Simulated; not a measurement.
# ScCl3 bilayer (AB) in a perpendicular field, part 3 of 3

Wanted: the out-of-plane response of the ScCl3 bilayer (AB). A positive field points along +c.

Plane-wave DFT, r2SCAN-D4, built-in PAW.

So far. Step 6 (Single point, field 0.5 V/Å): The dipole is 0.755 e·Å, and the gap 3.272 eV. Step 7 (Atoms held, field -0.3 V/Å): The dipole is -0.453 e·Å, and the gap 3.707 eV.

## 8. Response, atoms held

This step: plane-wave DFT, r2SCAN-D4, built-in PAW; response to a field along the normal, atoms held.

The dipoles give the slope, and the difference of two potentials shows where the field is screened.

This step gave:

```yaml
equivalent_conductor_thickness_p_eps_0ae: 7.754 Å
distance_between_the_outer_atoms: 8.775 Å
```

Table of dipole of the cell by applied field:

```csv
applied field (V/Å),dipole of the cell (e·Å)
-0.300,-0.453
-0.100,-0.151
0.000,0
0.100,0.151
0.500,0.755
```

Local field over the applied field, running mean. From the potentials at -0.1 and 0.1 V/Å; running mean over 2.5 Å. Table of local field over applied field by z:

```
z (Å)  local field over applied field
  4.5                           1.000
  5.0                           0.999
  5.5                           0.997
  6.0                           0.988
  6.5                           0.959
  7.0                           0.885
  7.5                           0.752
  8.0                           0.589
  8.5                           0.429
  9.0                           0.308
  9.5                           0.241
 10.0                           0.218
 10.5                           0.214
 11.0                           0.225
 11.5                           0.259
 12.0                           0.336
 12.5                           0.442
 13.0                           0.528
 13.5                           0.548
 14.0                           0.496
 14.5                           0.393
 15.0                           0.296
 15.5                           0.239
 16.0                           0.218
 16.5                           0.214
 17.0                           0.225
 17.5                           0.265
 18.0                           0.356
 18.5                           0.498
 19.0                           0.664
 19.5                           0.818
 20.0                           0.926
 20.5                           0.976
 21.0                           0.993
 21.5                           0.998
 22.0                           1.000
 22.5                           1.000
```

Electrons, planar mean, per unit field. Induced electron density against z:

```
z (Å)  induced electron density (e/Å³ per V/Å)
  4.5                                   5.8e-7
  5.0                                   2.5e-6
  5.5                                   1.0e-5
  6.0                                   4.2e-5
  6.5                                   1.6e-4
  7.0                                   5.7e-4
  7.5                                  0.00169
  8.0                                  0.00340
  8.5                                  0.00276
  9.0                                   8.9e-4
  9.5                                  -6.0e-4
 10.0                                 -0.00120
 10.5                                   2.4e-4
 11.0                                  0.00143
 11.5                                   1.5e-6
 12.0                                 -0.00145
 12.5                                 -0.00327
 13.0                                 -0.00215
 13.5                                   6.4e-4
 14.0                                  0.00308
 14.5                                  0.00251
 15.0                                   7.0e-4
 15.5                                  -8.1e-4
 16.0                                 -0.00103
 16.5                                   3.7e-4
 17.0                                  0.00147
 17.5                                  -1.6e-4
 18.0                                 -0.00161
 18.5                                 -0.00357
 19.0                                 -0.00266
 19.5                                 -0.00108
 20.0                                  -3.3e-4
 20.5                                  -8.8e-5
 21.0                                  -2.2e-5
 21.5                                  -5.5e-6
 22.0                                  -1.3e-6
 22.5                                  -3.0e-7
```

The smaller of the gaps on the path and on the k-mesh, counted as 0 under 0.03 eV; in a wide-gap layer a fall can come from a state in the tilted vacuum. Table of gap by applied field:

```csv
applied field (V/Å),gap (eV)
-0.300,3.71
-0.100,4.13
0.000,4.32
0.100,4.13
0.500,3.27
```

By hand: between -0.1 and 0.1 V/Å the dipole changes by 0.3019 e·Å, a slope of 1.510 e·Å²/V. A perfect conductor of thickness t has p = ε₀AEt, so t = 180.95 × 1.510 / 35.230 = 7.75 Å (e/ε₀ = 180.95 V·Å, A in Å²).

The induced dipole is that of a conductor 7.75 Å thick.

## 9. A changed input: scf.lower_state_search = "standard"

This step: plane-wave DFT, r2SCAN-D4, built-in PAW.

A run with a changed input: it repeats the earlier run at 0.1 V/Å with scf.lower_state_search to standard.

Contents of input.yaml:

```yaml
crystal:
  lattice:
    - [6.3780727645, 0.0, 0.0]
    - [-3.1890363823, 5.5235730412, 0.0]
    - [0.0, 0.0, 26.7751483147]
  atoms:
    - { symbol: Cl, position: [0.6401788325, -0.0001131678, 0.3361325918] }
    - { symbol: Cl, position: [0.0001131678, 0.6402920003, 0.3361325918] }
    - { symbol: Cl, position: [0.3597079997, 0.3598211675, 0.3361325918] }
    - { symbol: Sc, position: [0.3333333333, 0.6666666667, 0.3890895221] }
    - { symbol: Sc, position: [0.6666666667, 0.3333333333, 0.3890405958] }
    - { symbol: Cl, position: [0.3586094679, 0.0002391357, 0.4418182859] }
    - { symbol: Cl, position: [-0.0002391357, 0.3583703322, 0.4418182859] }
    - { symbol: Cl, position: [0.6416296678, 0.6413905321, 0.4418182859] }
    - { symbol: Cl, position: [0.3080571988, 0.3330941976, 0.5581817141] }
    - { symbol: Cl, position: [0.6669058024, 0.9749630011, 0.5581817141] }
    - { symbol: Cl, position: [0.0250369989, 0.6919428012, 0.5581817141] }
    - { symbol: Sc, position: [0.0, 0.0, 0.6109594042] }
    - { symbol: Sc, position: [0.3333333333, 0.6666666667, 0.6109104779] }
    - { symbol: Cl, position: [0.0264878342, 0.3334465012, 0.6638674082] }
    - { symbol: Cl, position: [0.6665534988, 0.693041333, 0.6638674082] }
    - { symbol: Cl, position: [0.306958667, 0.9735121658, 0.6638674082] }
kpoints:
  mp_grid: { grid: [12, 12, 1] }
  band_path:
    path: [[0, 0, 0], [0.5, 0, 0], [0.33333333, 0.33333333, 0], [0, 0, 0]]
    npoints: 16
hamiltonian:
  xc: r2scan
  dispersion: d4
scf:
  occupations: { method: fermi_dirac, width: 0.05 }
  convergence: { dr2_threshold: 1.0e-10 }
  lower_state_search: standard
efield:
  axis: 3
  dipole_correction: true
  ramp_position: 0.9522
  ramp_width: 0.0956
  amplitude: 0.1
output:
  write_potential: true
  write_density: true
  volumetric_format: npy
```

Launch:

```
$ dft run input.yaml --threads 4 --pin off --max-ram 12288MiB --backend cpu --events-out ev --progress --plain --runs-dir out
```

Numbers of over 12 decimals in the logs are rounded to 6 here.

Output:

```text
[...]
Crystal: 16 atoms, lattice volume = 943.282 Å³
Basis set: ecut = 500 eV, 24019 PW (Γ), exchange–correlation on 192×192×800 points (64 copies of the dense FFT grid, shifted against one another)
Bands: 80, of which v1, the nominal top of the filled ones, is band 64 counted from 1 (63 counted from 0)
Symmetry: 3 space group operations
k-points: 26 of 144 (time reversal used)
[...]
SCF iter   1: F=-21604.475545 eV  HF=-21604.653770 eV  |F-HF|=1.78e-1  |Δ(HF+E_count)|=         —  Δρ=5.02e-3  dr2=3.82e-1  dr2_τ=9.38e-2  ethr=1.77e-3  p=-0.000 e·Å  D=-6.90e-14 V/Å  ΔV_dip=0.00 eV  dr2_dipole=2.87e-2  V_vac-E_F(+/−)=7.40/5.05 eV  ⟨swp⟩=5.1  Hψ=8042  notcnv=0
[...]
SCF iter  11: F=-21604.722516 eV  HF=-21604.722516 eV  |F-HF|=4.73e-10  |Δ(HF+E_count)|=  8.95e-10  Δρ=5.71e-8  dr2=7.14e-11  dr2_τ=3.99e-12  ethr=1.00e-12  p=0.151 e·Å  D=2.90e-2 V/Å  ΔV_dip=-0.78 eV  dr2_dipole=1.92e-14  V_vac-E_F(+/−)=7.15/5.57 eV  ⟨swp⟩=10.2  Hψ=7263  notcnv=0
SCF 1 converged in 11 iterations: F = -21604.722516 eV  dr2 = 7.14e-11
[...]
SCF converged after 11 iterations
Free energy (F): -21604.722516 eV
[...]
Internal energy: -21604.722516 eV  (E = F + TS)
E sigma→0 (E₀):  -21604.722516 eV
Fermi energy:    -2.051969 eV
Dipole field:    D = 0.028961 V/Å  (p = 0.150973 e·Å, saw-weighted, corrected)
Work function:   not extracted (applied field tilts the vacuum); planar V_es + V_field profile in the machine report
[...]
--- Band table (eV; the first three rows and the last of 26) ---
  k-point 0: bands = [... 60 lower, -4.2724, -4.2724, -4.1297, -4.1297, 0.3411, 0.3411, 0.3804, 0.4074, ... 12 higher]
  k-point 1: bands = [... 60 lower, -4.2862, -4.2472, -4.1769, -4.1417, 0.2900, 0.3449, 0.3542, 0.4680, ... 12 higher]
  k-point 2: bands = [... 60 lower, -4.3623, -4.2963, -4.1924, -4.1621, 0.2251, 0.2880, 0.3554, 0.4334, ... 12 higher]
  k-point 25: bands = [... 60 lower, -4.4510, -4.3707, -4.2491, -4.2449, 0.0269, 0.0284, 0.2336, 0.2378, ... 12 higher]
```

Elapsed: 3.8 min, on 4 threads of Arm Neoverse V1, shared host; peak memory 5.2 GiB; 15 min of CPU time.

Numbers from this step:

| Item | Value |
| --- | --- |
| gap on the k-mesh | 4.133 eV |
| dipole along the normal | 0.1510 e·Å |
| gap along the path | 4.133 eV |
| smallest direct gap along the path | 4.133 eV |
| gap, the smaller of path and mesh | 4.133 eV |

The electronic bands at the labelled points (eV, zero at the Fermi level of the run, which the smearing sets inside the gap):

| point | band 61 | band 62 | band 63 | band 64 | band 65 | band 66 | band 67 | band 68 |
| --- | --- | --- | --- | --- | --- | --- | --- | --- |
| Γ | -2.22 | -2.22 | -2.08 | -2.08 | 2.39 | 2.39 | 2.43 | 2.46 |
| halfway | -2.34 | -2.28 | -2.14 | -2.11 | 2.22 | 2.26 | 2.42 | 2.43 |
| M | -2.32 | -2.27 | -2.17 | -2.06 | 2.07 | 2.14 | 2.28 | 2.35 |
| halfway | -2.34 | -2.32 | -2.18 | -2.14 | 2.08 | 2.11 | 2.29 | 2.31 |
| K | -2.40 | -2.32 | -2.20 | -2.19 | 2.08 | 2.08 | 2.29 | 2.29 |
| halfway | -2.33 | -2.32 | -2.18 | -2.12 | 2.20 | 2.21 | 2.40 | 2.41 |
| Γ | -2.22 | -2.22 | -2.08 | -2.08 | 2.39 | 2.39 | 2.43 | 2.46 |

```csv
quantity,this run,earlier run,difference
dipole along the normal (e·Å),0.1510,0.1510,0
gap along the path (eV),4.133,4.133,0
smallest direct gap along the path (eV),4.133,4.133,0
gap on the k-mesh (eV),4.133,4.133,0
```

Nothing in the table moves by 0.01 in its unit (for the dipole 0.5 % and 5e-5 e·Å).

## 10. A changed input: basis.xc_grid = 4

Another changed input: it repeats the earlier run at 0.1 V/Å with basis.xc_grid to 4.

input.yaml: that of step 9 with these lines changed.

```diff
@@ -33,3 +33,2 @@
   convergence: { dr2_threshold: 1.0e-10 }
-  lower_state_search: standard
 efield:
@@ -44 +43,3 @@
   volumetric_format: npy
+basis:
+  xc_grid: 4
```

Output:

```text
[...]
Crystal: 16 atoms, lattice volume = 943.282 Å³
Basis set: ecut = 500 eV, 24019 PW (Γ), exchange–correlation on 192×192×800 points (64 copies of the dense FFT grid, shifted against one another)
Bands: 80, of which v1, the nominal top of the filled ones, is band 64 counted from 1 (63 counted from 0)
Symmetry: 3 space group operations
k-points: 26 of 144 (time reversal used)
[...]
SCF iter   1: F=—  HF=-21604.653770 eV  |F-HF|=—  |Δ(HF+E_count)|=         —  Δρ=5.02e-3  dr2=3.82e-1  dr2_τ=9.38e-2  ethr=1.77e-3  p=-0.000 e·Å  D=-6.90e-14 V/Å  ΔV_dip=0.00 eV  dr2_dipole=2.87e-2  V_vac-E_F(+/−)=7.40/5.05 eV  ⟨swp⟩=5.1  Hψ=7938  notcnv=0
[...]
SCF iter  11: F=-21604.722516 eV  HF=-21604.722516 eV  |F-HF|=4.73e-10  |Δ(HF+E_count)|=  8.95e-10  Δρ=5.71e-8  dr2=7.14e-11  dr2_τ=3.99e-12  ethr=1.00e-12  p=0.151 e·Å  D=2.90e-2 V/Å  ΔV_dip=-0.78 eV  dr2_dipole=1.92e-14  V_vac-E_F(+/−)=7.15/5.57 eV  ⟨swp⟩=10.2  Hψ=7263  notcnv=0
SCF 1 converged in 11 iterations: F = -21604.722516 eV  dr2 = 7.14e-11
[...]
SCF converged after 11 iterations
Free energy (F): -21604.722516 eV
[...]
Internal energy: -21604.722516 eV  (E = F + TS)
E sigma→0 (E₀):  -21604.722516 eV
Fermi energy:    -2.051969 eV
Dipole field:    D = 0.028961 V/Å  (p = 0.150973 e·Å, saw-weighted, corrected)
Work function:   not extracted (applied field tilts the vacuum); planar V_es + V_field profile in the machine report
[...]
--- Band table (eV; the first three rows and the last of 26) ---
  k-point 0: bands = [... 60 lower, -4.2724, -4.2724, -4.1297, -4.1297, 0.3411, 0.3411, 0.3804, 0.4074, ... 12 higher]
  k-point 1: bands = [... 60 lower, -4.2862, -4.2472, -4.1769, -4.1417, 0.2900, 0.3449, 0.3542, 0.4680, ... 12 higher]
  k-point 2: bands = [... 60 lower, -4.3623, -4.2963, -4.1924, -4.1621, 0.2251, 0.2880, 0.3554, 0.4334, ... 12 higher]
  k-point 25: bands = [... 60 lower, -4.4510, -4.3707, -4.2491, -4.2449, 0.0269, 0.0284, 0.2336, 0.2378, ... 12 higher]
```

Wall time 3.8 min (4 threads); peak memory 5.2 GiB.

Electronic bands along the path, in eV, zero at the Fermi level of the run, which the smearing sets inside the gap:

(Unchanged from step 9.)

```
                               quantity  this run  earlier run  difference
          dipole along the normal (e·Å)    0.1510       0.1510           0
                gap along the path (eV)     4.133        4.133           0
smallest direct gap along the path (eV)     4.133        4.133           0
                 gap on the k-mesh (eV)     4.133        4.133           0
```

Nothing in the table moves by 0.01 in its unit (for the dipole 0.5 % and 5e-5 e·Å).

## 11. Summary of results

```yaml
gap_without_field: 4.32 eV
ionisation_energy_upper_face: 8.55 eV
electron_affinity_upper_face: 4.23 eV
equivalent_conductor_thickness_atoms_held: 7.75 Å
```

What this shows: The induced dipole equals that of a perfect conductor 7.75 Å thick, while the outer atoms lie 8.78 Å apart; an out-of-plane ε follows only once a thickness t is chosen, by 1 − 1/ε = 7.75 Å / t. The gap goes from 4.32 eV to 3.27 eV at 0.5 V/Å. In a field the lowest empty level of a wide-gap layer can be a state in the vacuum, whose place depends on the cell. With the field reversed the gap is 3.71 eV at -0.3 V/Å. Semilocal functionals give gaps that are too small, and excitons are not included.

[Logs are printed without paths, hosts, clocks, repeated set-up lines and the standing remarks that a program may print on its own settings, such as how far it seeks lower states.]

[Hosts, paths, dates, database ids (printed as entryN), source tags and the programs' standing remarks are cut or masked in the printed files.]

[Maps of the electrostatic potential energy from the program leave out the sawtooth potential of an applied field or a dipole correction, so their vacuum need not be flat; planar profiles and work functions include it.]
